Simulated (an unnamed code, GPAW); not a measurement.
## Work function of a 9-layer slab of Mo(100) at several levels

Wanted: work functions and dipole of a 9-layer slab of Mo(100), with the cost of each level.

Calculated with GPAW 26.7.0 and the unnamed code; unnamed-code plane waves; slab in vacuum with a dipole correction, relaxation, in the first sound run; inputs show where later runs differ.

## 1. Starting point

The cell holds 9 atoms: 9 Mo. Its edges and angles: a = 3.150 Å, b = 3.150 Å, c = 28.600 Å, α = 90.0°, β = 90.0°, γ = 90.0°. Vacuum lies along c.

## 2. Relaxing the atoms

Forces are removed first; all later runs use this geometry. The lowest 4 atoms are held at bulk positions and keep their forces.

File input.yaml:

```yaml
crystal:
  lattice:
    - [3.15, 0.0, 0.0]
    - [0.0, 3.15, 0.0]
    - [0.0, 0.0, 28.6]
  atoms:
    - { symbol: Mo, position: [0.0, 0.0, 0.2797202797] }
    - { symbol: Mo, position: [0.5, 0.5, 0.3347902098] }
    - { symbol: Mo, position: [0.0, 0.0, 0.3898601399] }
    - { symbol: Mo, position: [0.5, 0.5, 0.4449300699] }
    - { symbol: Mo, position: [0.0, 0.0, 0.5] }
    - { symbol: Mo, position: [0.5, 0.5, 0.5550699301] }
    - { symbol: Mo, position: [0.0, 0.0, 0.6101398601] }
    - { symbol: Mo, position: [0.5, 0.5, 0.6652097902] }
    - { symbol: Mo, position: [0.0, 0.0, 0.7202797203] }
kpoints:
  mp_grid: { grid: [10, 10, 1] }
hamiltonian:
  xc: pbe
scf:
  occupations: { method: fermi_dirac, width: 0.1 }
efield:
  axis: 3
  dipole_correction: true
  ramp_width: 0.05
relax:
  f_tol: 0.02
  max_steps: 60
  constraints: [{ sites: [0, 1, 2, 3] }]
output:
  write_potential: true
  write_density: true
  volumetric_format: npy
```

The run is started by

```bash
$ dft run input.yaml --threads 4 --pin off --max-ram 8192MiB --backend cpu --events-out ev --progress --plain --runs-dir out
```

Numbers of over 12 decimals in the logs are rounded to 6 here.

Output:

```text
Engine: dft, x86_64-unknown-linux-gnu
Pseudopotentials: kind: paw
Pseudopotential: Mo, paw, valence charge 14, recommended cutoff 420 eV (normal), Mo.paw
Functional definition: PBE
  parameter kappa = 0.804
  parameter beta = 0.066725
  exchange = pbe_x(kappa = kappa, mu = beta*pi^2/3)
  correlation = pbe_c(beta = beta)
Crystal: 9 atoms, lattice volume = 283.784 Å³
Basis set: ecut = 420 eV, 5591 PW (Γ), exchange–correlation on 48×48×384 points (8 copies of the dense FFT grid, shifted against one another)
Bands: 76, of which v1, the nominal top of the filled ones, is band 63 counted from 1 (62 counted from 0)
Symmetry: 8 space group operations
k-points: 21 of 100
Non-local potential: Mo, projectors of the file, l = 0: 3, l = 1: 2, l = 2: 2, l = 3: 1
PAW form: soft (Blöchl's): semilocal exchange-correlation on the pseudo side does not see the compensation charge
PAW one-centre angular grid: Mo, 590 points (default); XC on 64 Gauss nodes
Initial density: superposition of atomic densities (neutral atoms: chi_scale 0, normalization atom), corrected by the library's trained network
Initial wavefunctions: pseudopotential atomic-orbital guess
Functional: x = pbe(κ = 0.804, μ = 0.219515), c = pbe(β = 0.066725)
SCF iter   1: F=—  HF=-44600.061989 eV  |F-HF|=—  |Δ(HF+E_count)|=         —  Δρ=8.22e-3  dr2=1.67e0  ethr=1.77e-3  p=0.000 e·Å  D=3.18e-13 V/Å  ΔV_dip=-0.00 eV  dr2_dipole=3.15e-7  V_vac-E_F(+/−)=4.00/4.00 eV  ⟨swp⟩=8.2  Hψ=7344  notcnv=0
efield: sawtooth ramp at fractional position 0.9750 (placed from the atoms, in the widest stretch of the axis that holds none; the zero of the levels goes with the place), width 0.0500; the density the first Hamiltonian is built on has a dipole p = 0.000 e·Å; the dipole correction subtracts the counter field D = 3.18e-13 V/Å, which shifts the + side's vacuum level by -0.00 eV against the − side's; the planar-averaged density in the ramp window peaks in size at 1.3e-5 e/Å³
preconditioner: auto → LDOS  [metal: Δε(μ)=0.028 eV  Ē_g=3.846 eV  σ=0.100 eV  W_gap=0.07  n_scr=64 (ndim 8)  ℏωp=16.2 eV  f_vac=0.442  D(μ)=8.56/eV (n_scr^D=64)  β→1.0]
SCF iter   2: F=—  HF=-44600.023375 eV  |F-HF|=—  |Δ(HF+E_count)|=   3.86e-2  Δρ=3.99e-3  dr2=8.48e-2  ethr=1.33e-3  p=0.000 e·Å  D=9.83e-7 V/Å  ΔV_dip=-0.00 eV  dr2_dipole=3.96e-7  V_vac-E_F(+/−)=3.94/3.94 eV  ⟨swp⟩=2.0  Hψ=1992  notcnv=0
SCF iter   3: F=—  HF=-44600.020933 eV  |F-HF|=—  |Δ(HF+E_count)|=   2.44e-3  Δρ=2.50e-3  dr2=3.61e-2  ethr=6.73e-5  p=0.000 e·Å  D=1.95e-6 V/Å  ΔV_dip=-0.00 eV  dr2_dipole=8.67e-9  V_vac-E_F(+/−)=3.94/3.94 eV  ⟨swp⟩=2.2  Hψ=2252  notcnv=0
SCF iter   4: F=—  HF=-44600.017636 eV  |F-HF|=—  |Δ(HF+E_count)|=   3.30e-3  Δρ=3.52e-4  dr2=1.07e-3  ethr=2.87e-5  p=0.000 e·Å  D=1.06e-6 V/Å  ΔV_dip=-0.00 eV  dr2_dipole=5.66e-9  V_vac-E_F(+/−)=3.94/3.94 eV  ⟨swp⟩=2.1  Hψ=1998  notcnv=0
SCF iter   5: F=—  HF=-44600.018178 eV  |F-HF|=—  |Δ(HF+E_count)|=   5.42e-4  Δρ=1.29e-4  dr2=7.37e-5  ethr=8.49e-7  p=0.000 e·Å  D=3.77e-7 V/Å  ΔV_dip=-0.00 eV  dr2_dipole=6.15e-11  V_vac-E_F(+/−)=3.94/3.94 eV  ⟨swp⟩=2.6  Hψ=2277  notcnv=0
SCF iter   6: F=—  HF=-44600.018215 eV  |F-HF|=—  |Δ(HF+E_count)|=   3.68e-5  Δρ=5.95e-5  dr2=2.02e-5  ethr=7.94e-9  p=0.000 e·Å  D=5.42e-8 V/Å  ΔV_dip=-0.00 eV  dr2_dipole=3.86e-11  V_vac-E_F(+/−)=3.94/3.94 eV  ⟨swp⟩=13.7  Hψ=16886  notcnv=0
SCF iter   7: F=-44600.018219 eV  HF=-44600.018220 eV  |F-HF|=4.87e-7  |Δ(HF+E_count)|=   4.76e-6  Δρ=1.48e-5  dr2=1.53e-6  ethr=7.94e-9  p=-0.000 e·Å  D=-1.98e-8 V/Å  ΔV_dip=0.00 eV  dr2_dipole=2.10e-11  V_vac-E_F(+/−)=3.94/3.94 eV  ⟨swp⟩=12.7  Hψ=14466  notcnv=0
SCF 1 converged in 7 iterations: F = -44600.018219 eV  dr2 = 1.53e-6
  Residual-converged pass: ⟨swp⟩=1.0  Hψ=1680  notcnv=0  max |occ|·‖R‖ = 7.1e-9 eV (tolerance 1.0e-8 eV)  dr2=1.53e-6  dr2_onsite=1.95e-8  max |Δocc| = 1.3e-10
  greatest PAW one-centre occupation: 0.998 electrons in one spin orbital (limit 2), on the Mo atom at site 8 (counted from 0), in its partial waves of l = 0
relax step   1: F+E_penalty+E_count = -44600.01821903 eV  Δ(F+E_penalty+E_count) = +0.000e0 eV  max|allowed force component| = 1.350e0 eV/Å  Δτ_max = 0.0000 Å  (7 SCF iters, dr2 threshold 1.00e-5 eV, accepted)
Initial density: handed on by an earlier stage of this run
Initial wavefunctions: those handed on with the density
iter 1 solved again at ethr=3.04e-3 eV; its pass at ethr=3.10e-3 eV (dr2=3.83e0 eV) is discarded
SCF iter   1: F=—  HF=-44600.107520 eV  |F-HF|=—  |Δ(HF+E_count)|=         —  Δρ=1.27e-2  dr2=4.99e0  ethr=3.04e-3  p=0.000 e·Å  D=1.05e-7 V/Å  ΔV_dip=-0.00 eV  dr2_dipole=3.07e0  V_vac-E_F(+/−)=3.99/3.99 eV  ⟨swp⟩=1.0  Hψ=5590  notcnv=0
efield: sawtooth ramp at fractional position 0.9750 (handed on by an earlier solve), width 0.0500; the density the first Hamiltonian is built on has a dipole p = 0.000 e·Å; the dipole correction subtracts the counter field D = 1.05e-7 V/Å, which shifts the + side's vacuum level by -0.00 eV against the − side's; the planar-averaged density in the ramp window peaks in size at 1.4e-6 e/Å³
preconditioner: auto → LDOS  [metal: Δε(μ)=0.019 eV  Ē_g=3.941 eV  σ=0.100 eV  W_gap=0.05  n_scr=64 (ndim 8)  ℏωp=16.2 eV  f_vac=0.447  D(μ)=8.01/eV (n_scr^D=56)  β→1.0]
SCF iter   2: F=—  HF=-44600.050343 eV  |F-HF|=—  |Δ(HF+E_count)|=   5.72e-2  Δρ=5.97e-3  dr2=2.38e-1  ethr=3.04e-3  p=-0.001 e·Å  D=-7.16e-4 V/Å  ΔV_dip=0.02 eV  dr2_dipole=2.53e-4  V_vac-E_F(+/−)=3.95/3.93 eV  ⟨swp⟩=2.5  Hψ=2808  notcnv=0
SCF iter   3: F=—  HF=-44600.035302 eV  |F-HF|=—  |Δ(HF+E_count)|=   1.50e-2  Δρ=4.24e-3  dr2=1.30e-1  ethr=1.89e-4  p=-0.002 e·Å  D=-1.33e-3 V/Å  ΔV_dip=0.04 eV  dr2_dipole=7.71e-4  V_vac-E_F(+/−)=3.97/3.94 eV  ⟨swp⟩=2.6  Hψ=3464  notcnv=0
SCF iter   4: F=—  HF=-44600.021798 eV  |F-HF|=—  |Δ(HF+E_count)|=   1.35e-2  Δρ=7.17e-4  dr2=3.93e-3  ethr=1.03e-4  p=-0.002 e·Å  D=-9.64e-4 V/Å  ΔV_dip=0.03 eV  dr2_dipole=2.17e-4  V_vac-E_F(+/−)=3.96/3.94 eV  ⟨swp⟩=2.0  Hψ=2119  notcnv=0
SCF iter   5: F=—  HF=-44600.021758 eV  |F-HF|=—  |Δ(HF+E_count)|=   4.04e-5  Δρ=2.18e-4  dr2=3.65e-4  ethr=3.12e-6  p=-0.001 e·Å  D=-5.55e-4 V/Å  ΔV_dip=0.02 eV  dr2_dipole=3.17e-9  V_vac-E_F(+/−)=3.95/3.94 eV  ⟨swp⟩=2.0  Hψ=2255  notcnv=0
SCF iter   6: F=-44600.021745 eV  HF=-44600.021765 eV  |F-HF|=2.04e-5  |Δ(HF+E_count)|=   7.62e-6  Δρ=6.81e-5  dr2=2.89e-5  ethr=7.94e-8  p=-0.000 e·Å  D=-3.12e-4 V/Å  ΔV_dip=0.01 eV  dr2_dipole=1.09e-6  V_vac-E_F(+/−)=3.94/3.93 eV  ⟨swp⟩=12.6  Hψ=16384  notcnv=0
SCF 2 converged in 6 iterations: F = -44600.021745 eV  dr2 = 2.89e-5
[...]
SCF iter   3: F=—  HF=-44600.159760 eV  |F-HF|=—  |Δ(HF+E_count)|=   1.44e-3  Δρ=3.78e-3  dr2=9.50e-2  ethr=8.12e-5  p=0.004 e·Å  D=2.40e-3 V/Å  ΔV_dip=-0.07 eV  dr2_dipole=1.94e-4  V_vac-E_F(+/−)=3.87/3.94 eV  ⟨swp⟩=2.8  Hψ=3073  notcnv=0
SCF iter   4: F=—  HF=-44600.149856 eV  |F-HF|=—  |Δ(HF+E_count)|=   9.90e-3  Δρ=4.38e-4  dr2=1.55e-3  ethr=7.54e-5  p=0.004 e·Å  D=2.39e-3 V/Å  ΔV_dip=-0.07 eV  dr2_dipole=4.11e-5  V_vac-E_F(+/−)=3.87/3.94 eV  ⟨swp⟩=2.1  Hψ=2270  notcnv=0
SCF iter   5: F=—  HF=-44600.149625 eV  |F-HF|=—  |Δ(HF+E_count)|=   2.31e-4  Δρ=1.00e-4  dr2=6.33e-5  ethr=1.23e-6  p=0.004 e·Å  D=2.30e-3 V/Å  ΔV_dip=-0.07 eV  dr2_dipole=1.51e-6  V_vac-E_F(+/−)=3.87/3.94 eV  ⟨swp⟩=3.0  Hψ=2583  notcnv=0
SCF iter   6: F=-44600.149637 eV  HF=-44600.149637 eV  |F-HF|=4.07e-7  |Δ(HF+E_count)|=   1.22e-5  Δρ=2.94e-5  dr2=4.42e-6  ethr=5.02e-8  p=0.003 e·Å  D=2.19e-3 V/Å  ΔV_dip=-0.06 eV  dr2_dipole=1.91e-7  V_vac-E_F(+/−)=3.88/3.94 eV  ⟨swp⟩=13.6  Hψ=16795  notcnv=0
SCF 3 converged in 6 iterations: F = -44600.149637 eV  dr2 = 4.42e-6
relax step   3: F+E_penalty+E_count = -44600.14963709 eV  Δ(F+E_penalty+E_count) = -1.279e-1 eV  max|allowed force component| = 1.483e-1 eV/Å  Δτ_max = 0.0798 Å  (6 SCF iters, dr2 threshold 1.00e-4 eV, accepted)
[...]
relax step   4: F+E_penalty+E_count = -44600.15169503 eV  Δ(F+E_penalty+E_count) = -2.058e-3 eV  max|allowed force component| = 5.409e-2 eV/Å  Δτ_max = 0.0526 Å  (8 SCF iters, dr2 threshold 1.37e-6 eV, accepted)
[...]
relax step   5: F+E_penalty+E_count = -44600.15235507 eV  Δ(F+E_penalty+E_count) = -6.600e-4 eV  max|allowed force component| = 2.999e-2 eV/Å  Δτ_max = 0.0292 Å  (8 SCF iters, accepted)
SCF iter   1: F=—  HF=-44600.152312 eV  |F-HF|=—  |Δ(HF+E_count)|=         —  Δρ=7.93e-4  dr2=1.32e-2  ethr=1.06e-4  p=0.004 e·Å  D=2.33e-3 V/Å  ΔV_dip=-0.07 eV  dr2_dipole=4.94e-3  V_vac-E_F(+/−)=3.88/3.94 eV  ⟨swp⟩=1.7  Hψ=2101  notcnv=0
efield: sawtooth ramp at fractional position 0.9750 (handed on by an earlier solve), width 0.0500; the density the first Hamiltonian is built on has a dipole p = 0.004 e·Å; the dipole correction subtracts the counter field D = 2.33e-3 V/Å, which shifts the + side's vacuum level by -0.07 eV against the − side's; the planar-averaged density in the ramp window peaks in size at 1.2e-6 e/Å³
preconditioner: auto → LDOS  [metal: Δε(μ)=0.016 eV  Ē_g=3.895 eV  σ=0.100 eV  W_gap=0.04  n_scr=64 (ndim 8)  ℏωp=16.2 eV  f_vac=0.445  D(μ)=8.96/eV (n_scr^D=64)  β→1.0]
SCF iter   2: F=—  HF=-44600.152121 eV  |F-HF|=—  |Δ(HF+E_count)|=   1.92e-4  Δρ=3.09e-4  dr2=1.02e-3  ethr=1.05e-5  p=0.003 e·Å  D=2.17e-3 V/Å  ΔV_dip=-0.06 eV  dr2_dipole=2.62e-4  V_vac-E_F(+/−)=3.88/3.94 eV  ⟨swp⟩=1.1  Hψ=1851  notcnv=0
SCF iter   3: F=—  HF=-44600.152117 eV  |F-HF|=—  |Δ(HF+E_count)|=   3.26e-6  Δρ=3.35e-4  dr2=7.82e-4  ethr=8.08e-7  p=0.003 e·Å  D=2.21e-3 V/Å  ΔV_dip=-0.06 eV  dr2_dipole=1.63e-6  V_vac-E_F(+/−)=3.88/3.94 eV  ⟨swp⟩=2.3  Hψ=2694  notcnv=0
SCF iter   4: F=—  HF=-44600.152042 eV  |F-HF|=—  |Δ(HF+E_count)|=   7.52e-5  Δρ=5.80e-5  dr2=2.25e-5  ethr=6.21e-7  p=0.003 e·Å  D=2.21e-3 V/Å  ΔV_dip=-0.06 eV  dr2_dipole=1.04e-7  V_vac-E_F(+/−)=3.88/3.94 eV  ⟨swp⟩=2.0  Hψ=2052  notcnv=0
SCF iter   5: F=—  HF=-44600.152507 eV  |F-HF|=—  |Δ(HF+E_count)|=   4.65e-4  Δρ=9.98e-6  dr2=4.53e-7  ethr=1.78e-8  p=0.003 e·Å  D=2.23e-3 V/Å  ΔV_dip=-0.06 eV  dr2_dipole=1.73e-9  V_vac-E_F(+/−)=3.88/3.94 eV  ⟨swp⟩=2.8  Hψ=2413  notcnv=0
SCF iter   6: F=-44600.152508 eV  HF=-44600.152508 eV  |F-HF|=5.26e-8  |Δ(HF+E_count)|=   2.06e-7  Δρ=3.73e-6  dr2=8.01e-8  ethr=7.94e-11  p=0.004 e·Å  D=2.25e-3 V/Å  ΔV_dip=-0.06 eV  dr2_dipole=1.21e-9  V_vac-E_F(+/−)=3.88/3.94 eV  ⟨swp⟩=11.4  Hψ=12999  notcnv=0
SCF 6 converged in 6 iterations: F = -44600.152508 eV  dr2 = 8.01e-8
relax step   6: F+E_penalty+E_count = -44600.15250763 eV  Δ(F+E_penalty+E_count) = -1.526e-4 eV  max|allowed force component| = 2.756e-3 eV/Å  Δτ_max = 0.0075 Å  (6 SCF iters, accepted)
NSCF: frozen V_eff on 21 k-points
the band table was solved once a step of the walk had ended and its energy, with any forces and stress, was formed, with the checks that follow a solve (7006 applications of the Hamiltonian). They found nothing against the state; the energy, forces and stress were not computed again (output.eigenvalues in the input reference)
WARN: The output density's exchange-correlation potential varies sharply where the density is thin. Do not read a vacuum level from v_tot or v_xc, or from such a field of the output density. On a cell that repeats whose density bears no net charge and no dipole along the vacuum's axis use v_es (v_loc + v_h of the components); under efield.dipole_correction with no amplitude use v_es + v_field, which holds any externa [...]
SCF converged after 6 iterations
Free energy (F): -44600.152508 eV
Harris-Foulkes:  -44600.152508 eV  (|F-HF|=5.26e-8)
Internal energy: -44599.861731 eV  (E = F + TS)
E sigma→0 (E₀):  -44600.007119 eV
Entropy (-TS):   -0.290777 eV (-32.309 meV/atom)
Fermi energy:    8.521332 eV
Dipole field:    D = 0.002293 V/Å  (p = 0.003596 e·Å, saw-weighted, corrected)
Work function:   Φ+ = 3.8762 eV   Φ− = 3.9418 eV
Levels:          The Fermi level and band energies are counted from a zero that moves with the ramp; work functions are not
--- Per-component energies (eV) ---
  E_band       = -2054.801221
  E_kinetic    = 3962.043988
  E_local      = -184094.307351  (includes V_loc(G=0)·N_el)
  E_nonlocal   = 1288.821205
  E_hartree    = 90069.770162
  E_xc         = -1646.346385
  E_vxc        = -2054.165432  (∫ρ·V_xc dr)
  E_paw        = -28812.171276  (= ΣΔE_a)
  E_vpaw       = -1296.692963  (= ΣTr[D̂ρ^β])
  E_aug_tail   = 0.000378  (compensation charges beyond the density's cutoff)
  E_efield     = 0.000004  (sawtooth field / dipole correction)
  E_vefield    = 0.000446  (∫n·V_field dr)
  E_ewald      = 74632.327544
  E_smearing   = -0.290777  (= −TS)
  E_closure    = 0.000000  (closes the sum)
  Σ components = -44600.152508   (vs F -44600.152508, Δ=0.00e0)
--- Forces (eV/Å), atoms counted from 1 ---
  atom   1  Mo     0.00000000     0.00000000     1.32692706
  atom   2  Mo    -0.00000000     0.00000000    -1.29240380
  atom   3  Mo     0.00000000     0.00000000    -0.23525353
  atom   4  Mo     0.00000000     0.00000000     0.20035444
  atom   5  Mo    -0.00000000     0.00000000    -0.00275614
  atom   6  Mo     0.00000000     0.00000000     0.00265737
  atom   7  Mo    -0.00000000     0.00000000     0.00159053
  atom   8  Mo    -0.00000000     0.00000000    -0.00104522
  atom   9  Mo     0.00000000     0.00000000    -0.00005085
  max |Σ_I F_I| component: 1.98e-5 eV/Å
--- Band table (eV; the first three rows and the last of 21) ---
  k-point 0: bands = [... 59 lower, 7.8269, 7.8269, 8.0731, 8.2941, 8.2941, 8.4466, 8.4747, 8.5006, ... 9 higher]
  k-point 1: bands = [... 59 lower, 7.8861, 8.0262, 8.1297, 8.2136, 8.3000, 8.4305, 8.7426, 8.8223, ... 9 higher]
  k-point 2: bands = [... 59 lower, 7.7537, 7.8606, 8.0791, 8.1334, 8.8138, 8.9330, 8.9380, 9.0640, ... 9 higher]
  k-point 20: bands = [... 59 lower, 9.1070, 9.1070, 10.0018, 10.0666, 10.3675, 10.3750, 10.5618, 10.6451, ... 9 higher]
--- Relaxed structure (6 steps of the walk, 6 accepted, 0 SCFs on fresh bases) ---
  F+E_penalty+E_count = -44600.15250763 eV   max|allowed force component| = 2.756e-3 eV/Å
  atoms:
    - { symbol: Mo, position: [0.0, 0.0, 0.2797202797] }
    - { symbol: Mo, position: [0.500000, 0.500000, 0.3347902098] }
    - { symbol: Mo, position: [0.0, 0.0, 0.389860] }
    - { symbol: Mo, position: [0.500000, 0.500000, 0.4449300699] }
    - { symbol: Mo, position: [0, 0.0, 0.500094] }
    - { symbol: Mo, position: [0.500000, 0.500000, 0.555707] }
    - { symbol: Mo, position: [0, 0.0, 0.610561] }
    - { symbol: Mo, position: [0.500000, 0.500000, 0.667613] }
    - { symbol: Mo, position: [0, 0.0, 0.716248] }
```

The job ended after 47 s (4 threads of INTEL XEON PLATINUM 8581C at 2.10GHz (Emerald Rapids), shared host; peak memory 0.96 GiB).

Step by step:

```tsv
step	energy less that of the first step (eV)	largest force component (eV/Å)
1	0.0000	1.3503
2	-0.0035	1.6964
3	-0.1314	0.1483
4	-0.1335	0.0541
5	-0.1341	0.0300
6	-0.1343	0.0028
```

The run keeps the 8 symmetry operations that it works with, so distortions that break them were not tested.

The atoms that moved most (Å):

```tsv
atom	dx	dy	dz	length
Mo9	0.000	0.000	-0.115	0.115
Mo8	0.000	0.000	0.069	0.069
Mo6	0.000	0.000	0.018	0.018
Mo7	0.000	0.000	0.012	0.012
```

Numbers from this step:

- free energy: -44600.1525 eV
- smearing term TS: 0.2908 eV
- symmetry operations: 8
- upper work function: 3.876 eV
- lower work function: 3.942 eV
- dipole along the normal: 0.003596 e·Å
- dipole field: 0.002293 V/Å
- vacuum level above: 12.40 eV
- vacuum level below: 12.46 eV

The electrostatic potential energy of an electron (with the applied field's), less the Fermi level, planar mean oscillates, so the rows of the table below give means over windows of 1.64 Å about each position, cut where the curve ends. Its maxima inside the range that stand out by 2 % of the span (Å: eV): 8.8: -8.46, 10.4: -9.14, 11.9: -8.96, 13.6: -8.97, 15.0: -8.77, 16.7: -8.98, 18.3: -8.07, 19.8: -12.1. Its minima: 8.0: -15.8, 9.5: -16.2, 11.2: -16.4, 12.7: -16.2, 14.3: -16.4, 15.9: -16.2, 17.4: -16.3, 19.1: -16.4, 20.4: -16.1.

The electrostatic potential energy of an electron (with the applied field's), less the Fermi level, planar mean by z; means over each step:

z (Å), electrostatic potential energy of an electron (with the applied field's), less the Fermi level, planar mean (eV) and a bar from the least value:
```
     0.82        3.9 ##############################
     2.46        3.9 ##############################
     4.10        3.9 ##############################
     5.74        3.5 #############################
     7.38       -6.9 ###########
     9.02      -12.6 #
    10.66      -12.9 
    12.30      -12.8 
    13.94      -12.8 
    15.58      -12.6 #
    17.22      -12.6 
    18.86      -12.7 
    20.50      -12.1 #
    22.14        2.3 ###########################
    23.78        3.8 ##############################
    25.42        3.9 ##############################
    27.06        3.9 ##############################
```

The valence density, planar mean oscillates, so the rows of the table below give means over windows of 1.56 Å about each position, cut where the curve ends. Its maxima inside the range that stand out by 2 % of the span (Å: e/Å³): 8.0: 1.16, 9.5: 1.18, 11.2: 1.18, 12.7: 1.18, 14.3: 1.18, 15.9: 1.18, 17.4: 1.18, 19.1: 1.19, 20.4: 1.18. Its minima: 8.8: 0.556, 10.4: 0.560, 11.9: 0.548, 13.6: 0.550, 15.0: 0.542, 16.7: 0.554, 18.3: 0.502, 19.8: 0.753.

The valence density, planar mean by z; means over each step:

```tsv
z (Å)	valence density, planar mean (e/Å³)
2.34	7.0e-6
3.90	2.1e-4
5.46	0.00586
7.02	0.308
8.58	0.887
10.14	0.892
11.70	0.894
13.26	0.892
14.82	0.885
16.38	0.897
17.94	0.864
19.50	1.00
21.06	0.599
22.62	0.0139
24.18	4.6e-4
25.74	1.6e-5
```

The relaxation lowered the energy of the cell by 0.134 eV.

(Continued in part 2 of 3.)

[Logs are printed without paths, hosts, clocks, repeated set-up lines and the standing remarks that a program may print on its own settings, such as how far it seeks lower states.]

[Hosts, paths, dates, database ids (printed as entryN), source tags and the programs' standing remarks are cut or masked in the printed files.]
